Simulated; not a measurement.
# Calculated records

```yaml
crystal:
  lattice:
    - [1.951, -5.4485, 0.0]
    - [1.951, 5.4485, 0.0]
    - [0.0, 0.0, 3.973]
  atoms:
    - { symbol: Mo, position: [0.1186, 0.8814, 0.75] }
    - { symbol: Mo, position: [0.8814, 0.1186, 0.25] }
    - { symbol: S, position: [0.3484, 0.6516, 0.75] }
    - { symbol: S, position: [0.6516, 0.3484, 0.25] }
kpoints:
  mp_grid: { grid: [7, 7, 7] }
scf:
  occupations: { method: fermi_dirac, width: 0.05 }
hamiltonian:
  xc: pbe
  pseudopotentials: { kind: paw, paw: { folder: soft_1 } }
relax:
  f_tol: 0.015
  max_steps: 70
  cell: {}
output:
  forces: true
  stress: true
# title: MoS, from a guessed structure to a relaxed one
# method: DFT, PBE, plane-wave PAW, files of the set soft_1, scalar-relativistic, no spin, cell and ions relaxed at zero pressure; PAW set soft_1
# program: unnamed code
# settings: cutoff 420 eV, 7×7×7 k-mesh, Fermi-Dirac occupations, smearing width 0.05 eV, PAW set soft 1
# cost: 1 run, 21 s in all on 4 threads of Arm Neoverse V1, shared host (the runs of this entry)
# notes: The runs have no spin, and magnetism wasn’t tested.
# space group, relaxed: Cmcm
# conventional cell: a = 3.621, b = 11.089, c = 3.084 Å; α = 90.0°, β = 90.0°, γ = 90.0°
# volume per atom: 15.48 Å³ (guess 21.12)
```

[Logs are printed without paths, hosts, clocks, repeated set-up lines and the standing remarks that a program may print on its own settings, such as how far it seeks lower states.]

[Hosts, paths, dates, database ids (printed as entryN), source tags and the programs' standing remarks are cut or masked in the printed files.]
